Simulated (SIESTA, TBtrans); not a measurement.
# 7 layers of VN(001) between V(100) leads (relaxed at zero bias, lead layers held): electron transport, part 3 of 3

A study of how the conductance of 7 layers of VN(001) between V(100) leads (relaxed at zero bias, lead layers held) changes with the level of theory. The current runs along the third cell vector; the first and last atoms are layers of the leads.

SIESTA 5.4.2 and TBtrans 5.4.2; PBE, numerical atomic orbitals (DZP), PseudoDojo norm-conserving files converted to PSML; other levels are named step by step (the session's first sound run).

So far. Step 3 (Bulk run of the lead): SIESTA lists orbital radii in bohr. The longest on the lead's atoms, 7.34 bohr, is 3.88 Å, so two such orbitals overlap up to 7.77 Å; the nearest atoms of layers two apart are 10.68 Å apart. The projectors of the pseudopotentials let the Hamiltonian reach a little farther than the overlap. Step 4 (The junction at zero bias, case PBE, DZP, periodic): This run is periodic; the leads' self-energies come in only at the next step.

## Step 5: T(E) at 0 V, case PBE, DZP, periodic

This step: PBE, numerical atomic orbitals (DZP), PseudoDojo norm-conserving files converted to PSML; Hamiltonian of the periodic cell between leads' self-energies (TBtrans 5.4.2).

T(E) comes from the Green function of the saved Hamiltonian with both leads attached, energy by energy.

File TBT.fdf:

```
TS.Voltage 0 eV
TBT.HS DEV.TSHS
%block TBT.k
  18 0 0 0.0
  0 18 0 0.0
  0 0 1 0.0
%endblock TBT.k
%block TBT.Contour.line
  from -1.02 eV to 1.02 eV
  delta 0.04 eV
  method mid-rule
%endblock TBT.Contour.line
TBT.T.Bulk true
TBT.DOS.Gf true
TBT.T.Eig 0
TBT.Elecs.Eta 0.0001 eV
%include DEV.fdf
```

Started as:

```sh
OMP_NUM_THREADS=1 mpirun -n 4 tbtrans TBT.fdf > periodic.tbt0.out
```

What it wrote:

```text
[set-up: chosen lines alone; mixer, timer, moment and ruler lines and repeats of a warning are left out throughout]
                           *  WELCOME TO TBtrans  *
reinit: Reading from file TBT.fdf
reinit: System Label: DEV
tbt: Number of transport k-points = 164
tbt: Electronic temperature (reference)             =  300.0000 K
tbt: No applied bias
tbt:           >> Electrodes <<
tbt: >> Left
tbt:   Chemical shift                               =    0.000000 eV
tbt:   Electronic temperature                       =  300.000000 K
tbt:   Electrode self-energy imaginary Eta          =  0.1000E-03 eV
tbt: >> Right
tbt:   Chemical shift                               =    0.000000 eV
tbt:   Electronic temperature                       =  300.000000 K
tbt:   Electrode self-energy imaginary Eta          =  0.1000E-03 eV
ts:              >> TBtrans contour <<
 Left principal cell is perfect!
 Right principal cell is perfect!
Region (19): [A]-device
  [ 7 -- 25 ]
  [ 1 -- 6 ]
  [ 26 -- 31 ]
  [ 22 -- 25 ]
Region (4): [TRI] device region
tbt: [memory] sum of electrode and sparse: 15.725 MB
tbt: Estimated file size of DEV.TBT.nc: 17.560 MB
[...]
Currents (ensure entire Fermi function window):
Left -> Right, V [V] / I [A]:  0.00000     V /  0.00000     A
Left -> Right, V [V] / P [W]:  0.00000     V /  0.00000     W
```

It took 5.2 min on 4 MPI ranks of Arm Neoverse V2, shared host; peak memory 0.24 GiB.

This step gave:

```
transmission at the Fermi level : 0.3853
open channels of the lead       : 2.537
conductance                     : 0.3922 G₀
conductance per area            : 3.40e14 S/m²
```

One spin. The transmission by energy, zero at the Fermi level:

| energy (eV) | transmission |
| --- | --- |
| -1.000 | 0.325 |
| -0.920 | 0.334 |
| -0.880 | 0.353 |
| -0.800 | 0.310 |
| -0.760 | 0.344 |
| -0.720 | 0.318 |
| -0.600 | 0.284 |
| -0.520 | 0.242 |
| -0.440 | 0.236 |
| -0.320 | 0.205 |
| -0.240 | 0.247 |
| -0.160 | 0.289 |
| -0.040 | 0.337 |
| 0.000 | 0.385 |
| 0.040 | 0.475 |
| 0.160 | 0.385 |
| 0.240 | 0.402 |
| 0.320 | 0.328 |
| 0.440 | 0.232 |
| 0.520 | 0.175 |
| 0.600 | 0.167 |
| 0.720 | 0.179 |
| 0.800 | 0.251 |
| 0.920 | 0.210 |
| 0.960 | 0.255 |
| 1.000 | 0.212 |

At the mean Fermi level; k in fractions of b1, b2. Transmission by k, the first 40 of 164 rows:

| k1 | k2 | weight | t |
| --- | --- | --- | --- |
| -0.4444 | 0 | 0.006173 | 0.4576 |
| -0.3889 | 0 | 0.006173 | 0.9835 |
| -0.3333 | 0 | 0.006173 | 1.092 |
| -0.2778 | 0 | 0.006173 | 1.861 |
| -0.2222 | 0 | 0.006173 | 0.6836 |
| -0.1667 | 0 | 0.006173 | 0.7549 |
| -0.1111 | 0 | 0.006173 | 0.001671 |
| -0.05556 | 0 | 0.006173 | 1.04e-4 |
| 0 | 0 | 0.003086 | 5.18e-9 |
| 0.5 | 0 | 0.003086 | 1.145 |
| -0.4444 | 0.05556 | 0.006173 | 0.5346 |
| -0.3889 | 0.05556 | 0.006173 | 0.6739 |
| -0.3333 | 0.05556 | 0.006173 | 0.6384 |
| -0.2778 | 0.05556 | 0.006173 | 1.684 |
| -0.2222 | 0.05556 | 0.006173 | 1.013 |
| -0.1667 | 0.05556 | 0.006173 | 0.8199 |
| -0.1111 | 0.05556 | 0.006173 | 0.07967 |
| -0.05556 | 0.05556 | 0.006173 | 4.34e-4 |
| 0 | 0.05556 | 0.006173 | 1.04e-4 |
| 0.05556 | 0.05556 | 0.006173 | 4.34e-4 |
| 0.1111 | 0.05556 | 0.006173 | 0.07967 |
| 0.1667 | 0.05556 | 0.006173 | 0.8199 |
| 0.2222 | 0.05556 | 0.006173 | 1.013 |
| 0.2778 | 0.05556 | 0.006173 | 1.684 |
| 0.3333 | 0.05556 | 0.006173 | 0.6384 |
| 0.3889 | 0.05556 | 0.006173 | 0.6739 |
| 0.4444 | 0.05556 | 0.006173 | 0.5346 |
| 0.5 | 0.05556 | 0.006173 | 0.6419 |
| -0.4444 | 0.1111 | 0.006173 | 0.577 |
| -0.3889 | 0.1111 | 0.006173 | 0.09592 |
| -0.3333 | 0.1111 | 0.006173 | 0.02757 |
| -0.2778 | 0.1111 | 0.006173 | 0.1458 |
| -0.2222 | 0.1111 | 0.006173 | 0.1203 |
| -0.1667 | 0.1111 | 0.006173 | 0.9636 |
| -0.1111 | 0.1111 | 0.006173 | 0.4237 |
| -0.05556 | 0.1111 | 0.006173 | 0.07967 |
| 0 | 0.1111 | 0.006173 | 0.001671 |
| 0.05556 | 0.1111 | 0.006173 | 0.07967 |
| 0.1111 | 0.1111 | 0.006173 | 0.4237 |
| 0.1667 | 0.1111 | 0.006173 | 0.9636 |

Mulliken DOS an atom, one spin over height of the atomic layer and energy from the Fermi level.

Values in states/eV, 22 rows by 12 columns, each cell a mean:
```
0.57 0.54 0.30 0.40 0.39 0.24 0.36 0.39 0.30 0.56 0.30 0.55
0.70 0.53 1.19 0.49 0.48 0.25 0.47 0.49 1.11 0.55 0.37 0.54
0.53 0.59 0.58 0.69 0.80 0.63 0.76 0.74 0.59 0.53 0.31 0.54
0.58 0.32 0.43 0.43 0.33 0.43 0.34 0.52 0.43 0.33 0.26 0.58
0.74 0.40 0.60 1.08 0.87 0.56 1.05 1.29 0.63 0.40 0.40 0.94
0.79 0.47 0.46 1.02 1.03 0.81 1.20 1.19 0.50 0.45 0.41 0.92
0.76 0.43 0.37 0.51 0.59 0.53 0.60 0.51 0.38 0.40 0.60 2.88
0.84 0.42 0.29 0.43 0.47 0.46 0.47 0.42 0.32 0.40 0.49 1.63
1.03 0.48 0.36 0.47 0.50 0.33 0.49 0.46 0.38 0.44 0.55 1.60
1.23 0.55 0.30 0.36 0.58 0.38 0.59 0.38 0.30 0.47 0.61 1.73
1.34 0.62 0.36 0.42 0.67 0.47 0.65 0.42 0.35 0.53 0.71 1.77
1.90 0.70 0.27 0.31 0.44 0.34 0.41 0.31 0.27 0.51 0.75 2.39
1.67 0.67 0.20 0.20 0.26 0.25 0.26 0.23 0.21 0.48 0.75 1.83
1.62 0.70 0.30 0.49 0.34 0.20 0.24 0.18 0.22 0.48 0.74 1.74
1.63 0.81 0.23 0.16 0.32 0.27 0.33 0.17 0.22 0.57 0.93 2.45
1.65 0.85 0.22 0.14 0.21 0.17 0.21 0.13 0.21 0.58 0.83 2.37
1.53 0.86 0.22 0.19 0.17 0.16 0.17 0.20 0.24 0.62 0.90 2.51
1.77 1.03 0.26 0.19 0.18 0.20 0.19 0.19 0.27 0.86 1.09 2.37
1.52 0.96 0.32 0.31 0.19 0.21 0.19 0.31 0.32 0.83 0.98 1.47
1.24 0.97 0.28 0.28 0.21 0.20 0.22 0.27 0.29 0.85 1.22 1.58
1.22 0.95 0.26 0.23 0.20 0.21 0.20 0.22 0.27 0.79 1.04 1.30
1.20 0.95 0.27 0.22 0.23 0.25 0.23 0.24 0.30 0.88 1.23 1.71
```
Columns: height of the atomic layer (Å) from 9.79 to 30.5 (not evenly spaced); rows upwards: energy from the Fermi level (eV) from -1 to 1.

One spin. Open channels of the lead against energy, zero at the Fermi level:

| energy (eV) | open channels of the lead |
| --- | --- |
| -1.000 | 1.92 |
| -0.960 | 1.92 |
| -0.880 | 2.02 |
| -0.840 | 2.19 |
| -0.800 | 2.13 |
| -0.720 | 2.22 |
| -0.680 | 2.34 |
| -0.640 | 2.31 |
| -0.560 | 2.15 |
| -0.520 | 2.30 |
| -0.440 | 2.18 |
| -0.400 | 2.28 |
| -0.360 | 2.50 |
| -0.280 | 2.75 |
| -0.240 | 2.85 |
| -0.200 | 2.82 |
| -0.120 | 2.77 |
| -0.080 | 2.76 |
| -0.040 | 2.62 |
| 0.000 | 2.54 |
| 0.040 | 2.39 |
| 0.080 | 2.38 |
| 0.120 | 2.23 |
| 0.200 | 2.03 |
| 0.240 | 1.98 |
| 0.280 | 1.91 |
| 0.360 | 1.50 |
| 0.400 | 1.29 |
| 0.440 | 1.23 |
| 0.520 | 1.20 |
| 0.560 | 1.20 |
| 0.640 | 1.09 |
| 0.680 | 1.09 |
| 0.720 | 1.05 |
| 0.800 | 1.08 |
| 0.840 | 1.10 |
| 0.880 | 1.07 |
| 0.960 | 1.05 |
| 1.000 | 1.01 |

One spin; device region. Table of density of states, device by energy, zero at the Fermi level; read off at these points:

| energy (eV) | density of states, device (states/eV) |
| --- | --- |
| -1.000 | 11.1 |
| -0.960 | 8.04 |
| -0.880 | 8.57 |
| -0.840 | 8.19 |
| -0.800 | 10.6 |
| -0.720 | 10.6 |
| -0.680 | 8.51 |
| -0.640 | 9.00 |
| -0.560 | 10.1 |
| -0.520 | 7.93 |
| -0.440 | 8.87 |
| -0.400 | 7.84 |
| -0.360 | 12.9 |
| -0.280 | 7.59 |
| -0.240 | 11.0 |
| -0.200 | 8.01 |
| -0.120 | 8.69 |
| -0.080 | 9.87 |
| -0.040 | 10.7 |
| 0.000 | 13.1 |
| 0.040 | 12.3 |
| 0.080 | 9.94 |
| 0.120 | 11.3 |
| 0.200 | 10.3 |
| 0.240 | 9.90 |
| 0.280 | 10.2 |
| 0.360 | 8.68 |
| 0.400 | 14.9 |
| 0.440 | 10.0 |
| 0.520 | 7.88 |
| 0.560 | 40.7 |
| 0.640 | 4.73 |
| 0.680 | 6.01 |
| 0.720 | 10.7 |
| 0.800 | 18.5 |
| 0.840 | 6.58 |
| 0.880 | 18.6 |
| 0.960 | 8.45 |
| 1.000 | 6.44 |

The conductance is 0.392 G0. By hand: With G0 = 2e²/h = 77.48 µS, G = 0.392 × 77.48 µS = 30.4 µS, a resistance of 32.9 kΩ a cell. Per area that is a resistance of 0.00294 Ω µm², or 2.49 fΩ m² once the contact resistance of the lead's 2.526 channels (thermal mean) is taken off.

## Step 6: Self-consistent junction, 0 V, case basis SZP

This step: PBE, numerical atomic orbitals (SZP), PseudoDojo norm-conserving files converted to PSML; periodic run of the junction (SIESTA 5.4.2).

Changed here: basis SZP. A smaller basis is cheaper as a rule and a larger one more complete; the conductance shows what that is worth. The electrode was run again at this level first.

File DEV.fdf:

```
SystemLabel DEV
NumberOfAtoms 31
NumberOfSpecies 2
%block ChemicalSpeciesLabel
  1 23 V
  2 7 N
%endblock ChemicalSpeciesLabel
LatticeConstant 1.0 Ang
%block LatticeVectors
  2.990000 0.000000 0.000000
  0.000000 2.990000 0.000000
  0.000000 0.000000 40.300000
%endblock LatticeVectors
AtomicCoordinatesFormat Ang
%block AtomicCoordinatesAndAtomicSpecies
  0.000000 0.000000 0.747500 1
  1.495000 1.495000 2.242500 1
  0.000000 0.000000 3.737500 1
  1.495000 1.495000 5.232500 1
  0.000000 0.000000 6.727500 1
  1.495000 1.495000 8.222500 1
  -0.000000 -0.000000 9.785205 1
  1.495000 1.495000 11.279685 1
  1.495000 1.495000 13.193313 2
  -0.000000 -0.000000 13.304201 1
  0.000000 0.000000 15.301604 2
  1.495000 1.495000 15.218369 1
  1.495000 1.495000 17.323647 2
  0.000000 -0.000000 17.404084 1
  0.000000 -0.000000 19.396536 2
  1.495000 1.495000 19.397782 1
  1.495000 1.495000 21.477837 2
  0.000000 -0.000000 21.386274 1
  0.000000 -0.000000 23.501179 2
  1.495000 1.495000 23.589251 1
  1.495000 1.495000 25.607421 2
  -0.000000 -0.000000 25.503210 1
  1.495000 1.495000 27.521042 1
  0.000000 -0.000000 28.995553 1
  1.495000 1.495000 30.523693 1
  0.000000 0.000000 32.077500 1
  1.495000 1.495000 33.572500 1
  0.000000 0.000000 35.067500 1
  1.495000 1.495000 36.562500 1
  0.000000 0.000000 38.057500 1
  1.495000 1.495000 39.552500 1
%endblock AtomicCoordinatesAndAtomicSpecies
XC.Functional GGA
XC.Authors PBE
PAO.BasisSize SZP
PAO.EnergyShift 0.01 Ry
PAO.SplitNorm 0.15
Mesh.Cutoff 300 Ry
ElectronicTemperature 300 K
Spin non-polarized
MaxSCFIterations 200
SCF.MustConverge true
SCF.DM.Tolerance 0.0001
SCF.H.Tolerance 0.001 eV
SCF.Mixer.Method Pulay
SCF.Mixer.Weight 0.05
SCF.Mixer.History 10
WriteMullikenPop 1
%block kgrid.MonkhorstPack
  10 0 0 0.0
  0 10 0 0.0
  0 0 2 0.0
%endblock kgrid.MonkhorstPack
%block TS.Elecs
  Left
  Right
%endblock TS.Elecs
%block TS.Elec.Left
  HS ELEC.TSHS
  DM-init bulk
  chemical-potential Left
  semi-inf-direction -A3
  electrode-position 1
  bulk true
  Eta 0.0001 eV
  Out-of-core true
  tbt.Out-of-core false
%endblock TS.Elec.Left
%block TS.Elec.Right
  HS ELEC.TSHS
  DM-init bulk
  chemical-potential Right
  semi-inf-direction +A3
  electrode-position end -1
  bulk true
  Eta 0.0001 eV
  Out-of-core true
  tbt.Out-of-core false
%endblock TS.Elec.Right
%block TS.ChemPots
  Left
  Right
%endblock TS.ChemPots
%block TS.ChemPot.Left
  mu V/2
  contour.eq
    begin
      C-Left
      T-Left
    end
%endblock TS.ChemPot.Left
%block TS.Contour.C-Left
  part circle
  from -90.0 eV + V/2 to -10 kT + V/2
  points 40
  method g-legendre
%endblock TS.Contour.C-Left
%block TS.Contour.T-Left
  part tail
  from prev to inf
  points 10
  method g-fermi
%endblock TS.Contour.T-Left
%block TS.ChemPot.Right
  mu -V/2
  contour.eq
    begin
      C-Right
      T-Right
    end
%endblock TS.ChemPot.Right
%block TS.Contour.C-Right
  part circle
  from -90.0 eV - V/2 to -10 kT - V/2
  points 40
  method g-legendre
%endblock TS.Contour.C-Right
%block TS.Contour.T-Right
  part tail
  from prev to inf
  points 10
  method g-fermi
%endblock TS.Contour.T-Right
TS.Elecs.Neglect.Principal true
TS.Contours.Eq.Pole 2.5 eV
%block TS.Contours.nEq
  neq
%endblock TS.Contours.nEq
%block TS.Contour.nEq.neq
  part line
  from -|V|/2 - 5 kT to |V|/2 + 5 kT
  delta 0.02 eV
  method mid-rule
%endblock TS.Contour.nEq.neq
Diag.ParallelOverK true
SaveElectrostaticPotential true
DM.UseSaveDM true
SolutionMethod diagon
TS.HS.Save true
```

Started as:

```sh
OMP_NUM_THREADS=1 mpirun -n 4 siesta DEV.fdf > szp.scf0.out
```

What it wrote:

```text
[...]
initatomlists: Number of atoms, orbitals, and projectors:     31   375   488
siesta: k-grid: Number of k-points = 116
Attempting to read DM from file... Failed...
InitMesh: MESH = 32 x 32 x 432 = 442368
[...]
iscf     Eharris(eV)        E_KS(eV)     FreeEng(eV)     dDmax    Ef(eV) dHmax(eV)
[...]
scf:   53   -50166.405743   -50166.405742   -50166.495378  0.000024 -5.661394  0.001545
   scf:   54   -50166.405742   -50166.405742   -50166.495378  0.000015 -5.661395  0.001280
   scf:   55   -50166.405743   -50166.405743   -50166.495378  0.000003 -5.661382  0.001034
   scf:   56   -50166.405743   -50166.405743   -50166.495378  0.000006 -5.661379  0.000886
[...]
SCF Convergence by DM+H criterion
max |DM_out - DM_in|         :     0.0000057325
max |H_out - H_in|      (eV) :     0.0008863129
SCF cycle converged after 56 iterations
siesta:         Total =  -50166.405743
siesta:         Fermi =      -5.661379
Job completed
```

Elapsed: 6.5 min, on 4 MPI ranks; peak memory 1.1 GiB.

Numbers from this step:

```
free energy  : -50166.4954 eV
Fermi energy : -5.661 eV
orbitals     : 375
lead step    : 0.02572 eV
```

Counted from each run's Fermi level, the end layer's on-site energies lie 0.026 eV from those of the bulk electrode, a small step on average. The largest force on an atom between the electrode layers is 0.31 eV/Å.

## Step 7: T(E) at 0 V, case basis SZP

This step: PBE, numerical atomic orbitals (SZP), PseudoDojo norm-conserving files converted to PSML; Hamiltonian of the periodic cell between leads' self-energies (TBtrans 5.4.2).

TBT.fdf is that of step 5.

Started as:

```sh
OMP_NUM_THREADS=1 mpirun -n 4 tbtrans TBT.fdf > szp.tbt0.out
```

What it wrote:

```text
[set-up: chosen lines alone; mixer, timer, moment and ruler lines and repeats of a warning are left out throughout]
                           *  WELCOME TO TBtrans  *
reinit: Reading from file TBT.fdf
reinit: System Label: DEV
tbt: Number of transport k-points = 164
tbt: Electronic temperature (reference)             =  300.0000 K
tbt: No applied bias
tbt:           >> Electrodes <<
tbt: >> Left
tbt:   Chemical shift                               =    0.000000 eV
tbt:   Electronic temperature                       =  300.000000 K
[...]
tbt:   Chemical shift                               =    0.000000 eV
tbt:   Electronic temperature                       =  300.000000 K
tbt:   Electrode self-energy imaginary Eta          =  0.1000E-03 eV
ts:              >> TBtrans contour <<
 Left principal cell is perfect!
 Right principal cell is perfect!
Region (19): [A]-device
  [ 7 -- 25 ]
  [ 1 -- 6 ]
  [ 26 -- 31 ]
  [ 22 -- 25 ]
Region (4): [TRI] device region
tbt: [memory] sum of electrode and sparse: 9.542 MB
tbt: Estimated file size of DEV.TBT.nc: 12.071 MB
[...]
Currents (ensure entire Fermi function window):
Left -> Right, V [V] / I [A]:  0.00000     V /  0.00000     A
Left -> Right, V [V] / P [W]:  0.00000     V /  0.00000     W
```

The job ended after 1.8 min (4 MPI ranks; peak memory 0.21 GiB).

Numbers from this step:

```yaml
transmission_at_the_fermi_level: 0.3922
open_channels_of_the_lead: 2.562
conductance: 0.3958 G₀
conductance_per_area: 3.43e14 S/m²
```

One spin. Table of transmission by energy, zero at the Fermi level:

energy (eV), transmission and a bar from the least value:
```
   -1.000      0.343 #################
   -0.920      0.302 ##############
   -0.880      0.326 ################
   -0.800      0.261 ###########
   -0.720      0.285 #############
   -0.640      0.261 ###########
   -0.600      0.280 ############
   -0.520      0.203 ######
   -0.440      0.225 ########
   -0.360      0.186 ####
   -0.320      0.227 ########
   -0.240      0.268 ###########
   -0.160      0.283 ############
   -0.120      0.304 ##############
   -0.040      0.320 ###############
    0.000      0.392 ######################
    0.040      0.493 ##############################
    0.120      0.482 #############################
    0.160      0.391 #####################
    0.240      0.378 ####################
    0.320      0.366 ###################
    0.360      0.332 #################
    0.440      0.275 ############
    0.520      0.140 
    0.600      0.201 ######
    0.640      0.135 
    0.720      0.140 
    0.800      0.156 ##
    0.880      0.190 #####
    0.920      0.172 ###
    1.000      0.196 #####
```

The conductance is 0.396 G0, 0.92 % over that of the case PBE, DZP, periodic. Per area that is a resistance of 0.00292 Ω µm², or 2.45 fΩ m² once the contact resistance of the lead's 2.504 channels (thermal mean) is taken off.

## Step 8: The ladder of levels

This step: transmission of one junction over levels of basis, functional and code, with cost (SIESTA post-processed).

The levels are set side by side. They share one geometry, unless a row names other leads, so they differ by the settings that each row names.

Times from shared hosts. Ladder, by row:

| level | program | T at E_F, sum over listed spins | conductance (G0) | r.m.s. of T(E) from the first row | core-minutes, all zero-bias steps |
| --- | --- | --- | --- | --- | --- |
| PBE, DZP, periodic | TBtrans | 0.3853 | 0.3922 | 0 | 90.13 |
| basis SZP | TBtrans | 0.3922 | 0.3958 | 0.03394 | 34.07 |

1e-10 stands for smaller values and for energies where a level's lead has no channel. Transmission against energy, zero at the Fermi level:

| energy (eV) | PBE, DZP, periodic | basis SZP |
| --- | --- | --- |
| -1.000 | 0.325 | 0.343 |
| -0.960 | 0.283 | 0.249 |
| -0.880 | 0.353 | 0.326 |
| -0.840 | 0.303 | 0.301 |
| -0.800 | 0.310 | 0.261 |
| -0.760 | 0.344 | 0.288 |
| -0.720 | 0.318 | 0.285 |
| -0.680 | 0.283 | 0.249 |
| -0.640 | 0.280 | 0.261 |
| -0.560 | 0.277 | 0.272 |
| -0.520 | 0.242 | 0.203 |
| -0.440 | 0.236 | 0.225 |
| -0.400 | 0.219 | 0.204 |
| -0.360 | 0.188 | 0.186 |
| -0.280 | 0.246 | 0.256 |
| -0.240 | 0.247 | 0.268 |
| -0.200 | 0.242 | 0.244 |
| -0.120 | 0.307 | 0.304 |
| -0.080 | 0.303 | 0.326 |
| -0.040 | 0.337 | 0.320 |
| 0.000 | 0.385 | 0.392 |
| 0.040 | 0.475 | 0.493 |
| 0.080 | 0.458 | 0.442 |
| 0.120 | 0.439 | 0.482 |
| 0.200 | 0.386 | 0.395 |
| 0.240 | 0.402 | 0.378 |
| 0.280 | 0.386 | 0.388 |
| 0.360 | 0.282 | 0.332 |
| 0.400 | 0.249 | 0.275 |
| 0.440 | 0.232 | 0.275 |
| 0.520 | 0.175 | 0.140 |
| 0.560 | 0.197 | 0.137 |
| 0.640 | 0.116 | 0.135 |
| 0.680 | 0.140 | 0.0965 |
| 0.720 | 0.179 | 0.140 |
| 0.800 | 0.251 | 0.156 |
| 0.840 | 0.178 | 0.155 |
| 0.880 | 0.224 | 0.190 |
| 0.960 | 0.255 | 0.162 |
| 1.000 | 0.212 | 0.196 |

## Step 9: Summary of results

- conductance, PBE, DZP, periodic: 0.392 G₀
- conductance, basis SZP: 0.396 G₀
- largest force component left on a free atom in the relaxation shown, at its settings: 0.0786 eV/Å

In words: The conductance is 0.392 G0 by PBE, DZP, periodic and spans 0.392 (PBE, DZP, periodic) to 0.396 G0 (basis SZP) over the 2 levels of the ladder counted here; side tests aren't counted. So the choice hardly matters here. In the case PBE, DZP, periodic the junction passes 16 % of what the lead's channels allow. Among rungs that give a conductance the cost spans 34 to 90 core-minutes on shared hosts, where costs within about 30 % count as alike and the number of cycles enters too; among the ladder's rungs the cheapest within 10 % of the conductance by PBE, DZP, periodic is basis SZP, a match at the Fermi level that need not hold over the whole curve. In the case PBE, DZP, periodic T(E) doesn't run one way near the Fermi level; it lies from 0.30 to 0.47 within 0.08 eV. The transverse mesh and the energy step were not refined, so the conductance is not shown to be converged. The film is strained to the lead's lattice, with one termination and registry. Of the session's 8 records, 1 is not shown: repeated electrode runs and relaxations, cycles of the same form as earlier ones, some side tests of settings, or summaries that rest on unsound runs.

[Logs are printed without paths, hosts, clocks, repeated set-up lines and the standing remarks that a program may print on its own settings, such as how far it seeks lower states.]

[Hosts, paths, dates, database ids (printed as entryN), source tags and the programs' standing remarks are cut or masked in the printed files.]

[The hand estimate by Mott's formula is printed only where it lies within 25 % of the full integral.]
